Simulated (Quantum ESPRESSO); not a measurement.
# Band extrema and thermoelectric coefficients of AlGaN2 ([0001] superlattice of 2 + 2 bilayers, cell built by hand)

Wanted: the gap, valleys, effective masses and constant-relaxation-time transport of AlGaN2 ([0001] superlattice of 2 + 2 bilayers, cell built by hand).

Calculated with Quantum ESPRESSO 7.5; DFT PBEsol, scalar-relativistic, plane waves, GBRV ultrasoft pseudopotentials.

The structure was built from a prototype and need not be the compound's stable phase.

## (1) Set-up

The structure is trigonal, space group P3m1 (No. 156). The conventional cell has a = 3.150 Å, b = 3.150 Å, c = 10.206 Å, α = 90.00°, β = 90.00°, γ = 120.00°. Nearest to Ga lie 4 N at 1.91 to 1.93 Å. Nearest to Al lie 4 N at 1.91 to 1.93 Å. Al has 4 N at 1.91 to 1.93 Å nearest. N has 4 Ga at 1.91 to 1.93 Å nearest. Nearest to N lie 1 Ga at 1.91 Å and 3 Al at 1.93 Å. Farther neighbours and most contacts between anions are not listed.

## (2) A first look on a coarse mesh

A cheap first run: it tells metal from semiconductor and sets the mesh and the occupations of what follows.

File probe.in:

```
&CONTROL
  calculation = 'scf'
  prefix      = 'x'
  outdir      = './tmp'
  pseudo_dir  = './pseudo'
  tprnfor     = .true.
  tstress     = .true.
  verbosity   = 'high'
/
&SYSTEM
  ibrav       = 0
  nat         = 8
  ntyp        = 3
  ecutwfc     = 45.0
  ecutrho     = 270.0
  occupations = 'smearing'
  smearing    = 'gaussian'
  degauss     = 0.01
/
&ELECTRONS
  conv_thr         = 1.0d-07
  mixing_beta      = 0.7
  electron_maxstep = 100
/
ATOMIC_SPECIES
 Ga     69.7230  Ga.upf
 Al     26.9815  Al.upf
 N      14.0070  N.upf
CELL_PARAMETERS angstrom
     3.150000000    0.000000000    0.000000000
    -1.575000000    2.727980000    0.000000000
     0.000000000    0.000000000   10.206000000
ATOMIC_POSITIONS crystal
 Ga     0.333333000   0.666667000   0.000000000
 Ga     0.666667000   0.333333000   0.250000000
 Al     0.333333000   0.666667000   0.500000000
 Al     0.666667000   0.333333000   0.750000000
 N      0.333333000   0.666667000   0.187500000
 N      0.666667000   0.333333000   0.437500000
 N      0.333333000   0.666667000   0.687500000
 N      0.666667000   0.333333000   0.937500000
K_POINTS automatic
 6 6 2 0 0 0
```

On the command line:

```bash
$ OMP_NUM_THREADS=1 mpirun -n 4 pw.x -nk 4 -in probe.in > probe.out
```

Log:

```text
Program PWSCF v.7.5

     This program is part of the open-source Quantum ESPRESSO suite
     for quantum simulation of materials; please cite
         "P. Giannozzi et al., J. Phys.:Condens. Matter 21 395502 (2009);
         "P. Giannozzi et al., J. Phys.:Condens. Matter 29 465901 (2017);
         "P. Giannozzi et al., J. Chem. Phys. 152 154105 (2020);
     in publications or presentations arising from this work. More details at

     Message from routine setup:
     using ibrav=0 with symmetry is DISCOURAGED, use correct ibrav instead

     G-vector sticks info
     --------------------
     sticks:   dense  smooth     PW     G-vecs:    dense   smooth      PW
     Sum         661     439    139                44429    24125    4071

     Using Slab Decomposition

     bravais-lattice index     =            0
     lattice parameter (alat)  =       5.9526  a.u.
     unit-cell volume          =     591.8394 (a.u.)^3
     number of atoms/cell      =            8
     number of atomic types    =            3
     number of electrons       =        64.00
     number of Kohn-Sham states=           38
     kinetic-energy cutoff     =      45.0000  Ry
     charge density cutoff     =     270.0000  Ry
     scf convergence threshold =      1.0E-07
     mixing beta               =       0.7000
     number of iterations used =            8  plain     mixing
     Exchange-correlation= SLA  PW   PSX  PSC
                           (   1   4  10   8   0   0   0)

     celldm(1)=   5.952637  celldm(2)=   0.000000  celldm(3)=   0.000000
     celldm(4)=   0.000000  celldm(5)=   0.000000  celldm(6)=   0.000000

     crystal axes: (cart. coord. in units of alat)
               a(1) = (   1.000000   0.000000   0.000000 )
               a(2) = (  -0.500000   0.866025   0.000000 )
               a(3) = (   0.000000   0.000000   3.240000 )

     reciprocal axes: (cart. coord. in units 2 pi/alat)
               b(1) = (  1.000000  0.577350 -0.000000 )
               b(2) = (  0.000000  1.154701  0.000000 )
               b(3) = (  0.000000 -0.000000  0.308642 )

     PseudoPot. # 1 for Ga read from file:
     ./pseudo/Ga.upf
     Pseudo is Ultrasoft + core correction, Zval = 19.0
     Using radial grid of  871 points,  6 beta functions with:
                l(1) =   0
                l(2) =   0
                l(3) =   1
                l(4) =   1
                l(5) =   2
                l(6) =   2
     Q(r) pseudized with  8 coefficients,  rinner =    1.250   1.250   1.250
                                                       1.250   1.250

     PseudoPot. # 2 for Al read from file:
     ./pseudo/Al.upf
     Pseudo is Ultrasoft + core correction, Zval =  3.0
     Using radial grid of  893 points,  3 beta functions with:
                l(1) =   0
                l(2) =   1
                l(3) =   2
     Q(r) pseudized with  8 coefficients,  rinner =    0.900   0.900   0.900
                                                       0.900   0.900

     PseudoPot. # 3 for N  read from file:
     ./pseudo/N.upf
     Pseudo is Ultrasoft + core correction, Zval =  5.0
     Using radial grid of  729 points,  4 beta functions with:
                l(1) =   0
                l(2) =   0
                l(3) =   1
                l(4) =   1
     Q(r) pseudized with  8 coefficients,  rinner =    0.900   0.900   0.900

     atomic species   valence    mass     pseudopotential
     Ga               19.00    69.72300     Ga( 1.00)
     Al                3.00    26.98150     Al( 1.00)
     N                 5.00    14.00700     N ( 1.00)

      6 Sym. Ops. (no inversion) found

                                    s                        frac. trans.

      isym =  1     identity

 cryst.   s( 1) = (     1          0          0      )
                  (     0          1          0      )
                  (     0          0          1      )

 cart.    s( 1) = (  1.0000000  0.0000000  0.0000000 )
                  (  0.0000000  1.0000000  0.0000000 )
                  (  0.0000000  0.0000000  1.0000000 )

      isym =  2     120 deg rotation - cryst. axis [0,0,1]

 cryst.   s( 2) = (     0          1          0      )
                  (    -1         -1          0      )
                  (     0          0          1      )

 cart.    s( 2) = ( -0.5000000 -0.8660254  0.0000000 )
                  (  0.8660254 -0.5000000  0.0000000 )
                  (  0.0000000  0.0000000  1.0000000 )

      isym =  3     120 deg rotation - cryst. axis [0,0,-1]

 cryst.   s( 3) = (    -1         -1          0      )
                  (     1          0          0      )
                  (     0          0          1      )

 cart.    s( 3) = ( -0.5000000  0.8660254  0.0000000 )
                  ( -0.8660254 -0.5000000  0.0000000 )
                  (  0.0000000  0.0000000  1.0000000 )

      isym =  4     inv. 180 deg rotation - cart. axis [1,0,0]

 cryst.   s( 4) = (    -1          0          0      )
                  (     1          1          0      )
                  (     0          0          1      )

 cart.    s( 4) = ( -1.0000000  0.0000000  0.0000000 )
                  (  0.0000000  1.0000000  0.0000000 )
                  (  0.0000000  0.0000000  1.0000000 )

      isym =  5     inv. 180 deg rotation - cryst. axis [0,1,0]

 cryst.   s( 5) = (     1          1          0      )
                  (     0         -1          0      )
                  (     0          0          1      )

 cart.    s( 5) = (  0.5000000  0.8660254  0.0000000 )
                  (  0.8660254 -0.5000000  0.0000000 )
                  (  0.0000000  0.0000000  1.0000000 )

      isym =  6     inv. 180 deg rotation - cryst. axis [1,1,0]

 cryst.   s( 6) = (     0         -1          0      )
                  (    -1          0          0      )
                  (     0          0          1      )

 cart.    s( 6) = (  0.5000000 -0.8660254  0.0000000 )
                  ( -0.8660254 -0.5000000  0.0000000 )
                  (  0.0000000  0.0000000  1.0000000 )

   Cartesian axes

     site n.     atom                  positions (alat units)
         1        Ga     tau(   1) = (  -0.0000005   0.5773506   0.0000000  )
         2        Ga     tau(   2) = (   0.5000005   0.2886748   0.8100000  )
         3        Al     tau(   3) = (  -0.0000005   0.5773506   1.6200000  )
         4        Al     tau(   4) = (   0.5000005   0.2886748   2.4300000  )
         5        N      tau(   5) = (  -0.0000005   0.5773506   0.6075000  )
         6        N      tau(   6) = (   0.5000005   0.2886748   1.4175000  )
[...]
13.7069  13.9879  14.9822  15.1044  16.4827  16.9790

     occupation numbers
[...]
0.0000   0.0000   0.0000   0.0000   0.0000   0.0000

          k = 0.0000-0.5774 0.0000 (  2986 PWs)   bands (ev):

[...]
13.4939  13.6386  14.3355  14.7440  15.7221  17.2824

     occupation numbers
[...]
0.0000   0.0000   0.0000   0.0000   0.0000   0.0000

          k = 0.0000-0.5774-0.1543 (  3028 PWs)   bands (ev):

[...]
13.1492  13.8692  14.2220  14.4840  16.9175  17.0030

     occupation numbers
[...]
0.0000   0.0000   0.0000   0.0000   0.0000   0.0000

          k = 0.1667 0.2887 0.0000 (  3029 PWs)   bands (ev):

[...]
occupation numbers
[...]
k = 0.1667 0.2887-0.1543 (  3034 PWs)   bands (ev):

[...]
occupation numbers
[...]
k = 0.1667 0.4811 0.0000 (  3006 PWs)   bands (ev):

[...]
occupation numbers
[...]
k = 0.1667 0.4811-0.1543 (  3002 PWs)   bands (ev):

[...]
occupation numbers
[...]
0.0000   0.0000   0.0000   0.0000   0.0000   0.0000

          k = 0.3333 0.5774 0.0000 (  2964 PWs)   bands (ev):

[...]
13.7331  15.8895  15.9480  15.9692  16.2387  17.3962

     occupation numbers
[...]
0.0000   0.0000   0.0000   0.0000   0.0000   0.0000

          k = 0.3333 0.5774-0.1543 (  2964 PWs)   bands (ev):

   -83.1938 -83.1921 -83.1920 -83.1800 -83.1799 -83.1766  -5.7604  -5.5033
    -4.7678  -4.0528  -3.9651  -3.8969  -3.8619  -3.8445  -3.8101  -3.8008
    -3.8000  -3.0764  -2.1569  -2.0243   3.2042   3.2531   3.9961   4.2295
     4.2827   4.3559   5.7233   5.9989   6.9539   6.9987   7.0913   7.1218
    14.2555  14.9328  16.3854  16.5125  16.7074  17.4224

     occupation numbers
     1.0000   1.0000   1.0000   1.0000   1.0000   1.0000   1.0000   1.0000
     1.0000   1.0000   1.0000   1.0000   1.0000   1.0000   1.0000   1.0000
     1.0000   1.0000   1.0000   1.0000   1.0000   1.0000   1.0000   1.0000
     1.0000   1.0000   1.0000   1.0000   1.0000   1.0000   1.0000   1.0000
     0.0000   0.0000   0.0000   0.0000   0.0000   0.0000

     the Fermi energy is    10.0548 ev

!    total energy              =    -924.27268804 Ry
     estimated scf accuracy    <       0.00000002 Ry
     smearing contrib. (-TS)   =      -0.00000000 Ry
     internal energy E=F+TS    =    -924.27268804 Ry

     The total energy is F=E-TS. E is the sum of the following terms:
     one-electron contribution =   -1085.06403441 Ry
     hartree contribution      =     576.27692632 Ry
     xc contribution           =    -126.52155338 Ry
     ewald contribution        =    -288.96402657 Ry

     convergence has been achieved in  15 iterations

     Forces acting on atoms (cartesian axes, Ry/au):

     atom    1 type  1   force =     0.00000000    0.00000000   -0.00767937
     atom    2 type  1   force =     0.00000000    0.00000000   -0.00675273
     atom    3 type  2   force =     0.00000000    0.00000000   -0.00903207
     atom    4 type  2   force =     0.00000000   -0.00000000   -0.01254672
     atom    5 type  3   force =     0.00000000   -0.00000000    0.00829729
     atom    6 type  3   force =     0.00000000    0.00000000    0.04566372
     atom    7 type  3   force =     0.00000000   -0.00000000    0.00927494
     atom    8 type  3   force =     0.00000000   -0.00000000   -0.02722506
     The non-local contrib.  to forces
     atom    1 type  1   force =     0.00000000    0.00000000   -0.04859538
     atom    2 type  1   force =     0.00000000    0.00000000   -0.01796959
     atom    3 type  2   force =     0.00000000    0.00000000   -0.01692621
     atom    4 type  2   force =     0.00000000    0.00000000   -0.02493904
     atom    5 type  3   force =     0.00000000    0.00000000    0.01275240
     atom    6 type  3   force =     0.00000000    0.00000000   -0.06232498
     atom    7 type  3   force =     0.00000000    0.00000000    0.01529135
     atom    8 type  3   force =     0.00000000    0.00000000    0.09282172
     The ionic contribution  to forces
[...]
The local contribution  to forces
[...]
The core correction contribution to forces
[...]
The Hubbard contrib.    to forces
[...]
The SCF correction term to forces
     atom    1 type  1   force =     0.00000003   -0.00000002    0.00128372
     atom    2 type  1   force =    -0.00000003    0.00000002   -0.00152616
     atom    3 type  2   force =     0.00000000   -0.00000000   -0.00010663
     atom    4 type  2   force =    -0.00000000    0.00000000    0.00005974
     atom    5 type  3   force =     0.00000000   -0.00000000    0.00001604
     atom    6 type  3   force =    -0.00000000    0.00000000   -0.00026119
     atom    7 type  3   force =     0.00000000   -0.00000000    0.00009821
     atom    8 type  3   force =    -0.00000000    0.00000000    0.00014487

     Total force =     0.057661     Total SCF correction =     0.002023

     Computing stress (Cartesian axis) and pressure

          total   stress  (Ry/bohr**3)                   (kbar)     P=       -5.10
  -0.00007820   0.00000000   0.00000000          -11.50        0.00        0.00
   0.00000000  -0.00007820   0.00000000            0.00      -11.50        0.00
   0.00000000   0.00000000   0.00005234            0.00        0.00        7.70

     kinetic stress (kbar)  15476.05      0.00      0.00
                                0.00  15476.05      0.00
                                0.00      0.00  15474.94

     local   stress (kbar)-104089.16     -0.06      0.00
                               -0.06-104089.23     -0.00
                                0.00     -0.00  97126.81

     nonloc. stress (kbar)   6419.72     -0.00      0.00
                               -0.00   6419.72      0.00
                                0.00      0.00   6424.14

     hartree stress (kbar)  80987.45      0.00      0.00
                                0.00  80987.45      0.00
                                0.00      0.00 -18737.97

     exc-cor stress (kbar)  -3180.59      0.00     -0.00
                                0.00  -3180.59      0.00
                               -0.00      0.00  -3179.76

     corecor stress (kbar)  -5508.80     -0.00      0.00
                               -0.00  -5508.80     -0.00
                                0.00     -0.00  -5509.09

     ewald   stress (kbar)   9883.80      0.09     -0.00
                                0.09   9883.90      0.00
                               -0.00      0.00 -91591.36

     hubbard stress (kbar)      0.00      0.00      0.00
                                0.00      0.00      0.00
                                0.00      0.00      0.00

     DFT-D   stress (kbar)      0.00      0.00      0.00
                                0.00      0.00      0.00
[...]
XDM     stress (kbar)      0.00      0.00      0.00
[...]
dft-nl  stress (kbar)      0.00      0.00      0.00
                                0.00      0.00      0.00
                                0.00      0.00      0.00

     TS-vdW  stress (kbar)      0.00      0.00      0.00
                                0.00      0.00      0.00
                                0.00      0.00      0.00

     MDB     stress (kbar)      0.00      0.00      0.00
                                0.00      0.00      0.00
                                0.00      0.00      0.00

     3D-RISM stress (kbar)      0.00      0.00      0.00
                                0.00      0.00      0.00
                                0.00      0.00      0.00

     Writing all to output data dir ./tmp/x.save/ :
     XML data file, charge density, pseudopotentials, collected wavefunctions

   JOB DONE.
```

Elapsed: 16 s, on 4 MPI ranks of Arm Neoverse V1, shared host; peak memory 0.11 GiB; 65 s of CPU time.

A gap read on the k-mesh alone can miss the band edges.

Numbers from this step:

```yaml
free_energy: -12575.3706 eV
energy_per_atom: -1571.9213 eV
volume_per_atom: 10.96 Å³
pressure: -0.5100 GPa
gap_on_the_ground_state_mesh: 2.731 eV
```

Force by atom:

```
atom  x (eV/Å)  y (eV/Å)  z (eV/Å)  size
 Ga1      0.00      0.00     -0.20  0.20
 Ga2      0.00      0.00     -0.17  0.17
 Al3      0.00      0.00     -0.23  0.23
 Al4      0.00      0.00     -0.32  0.32
  N5      0.00      0.00      0.21  0.21
  N6      0.00      0.00      1.17  1.17
  N7      0.00      0.00      0.24  0.24
  N8      0.00      0.00     -0.70  0.70
```

The cell starts near rest (-0.5 GPa), and the mesh shows a gap of 2.73 eV.

[end of part 1 of 7]

[Launcher and loader lines and one remark on files are left out of these logs.]

[Logs are printed without paths, hosts, clocks, repeated set-up lines and the standing remarks that a program may print on its own settings, such as how far it seeks lower states.]

[Hosts, paths, dates, database ids (printed as entryN), source tags and the programs' standing remarks are cut or masked in the printed files.]
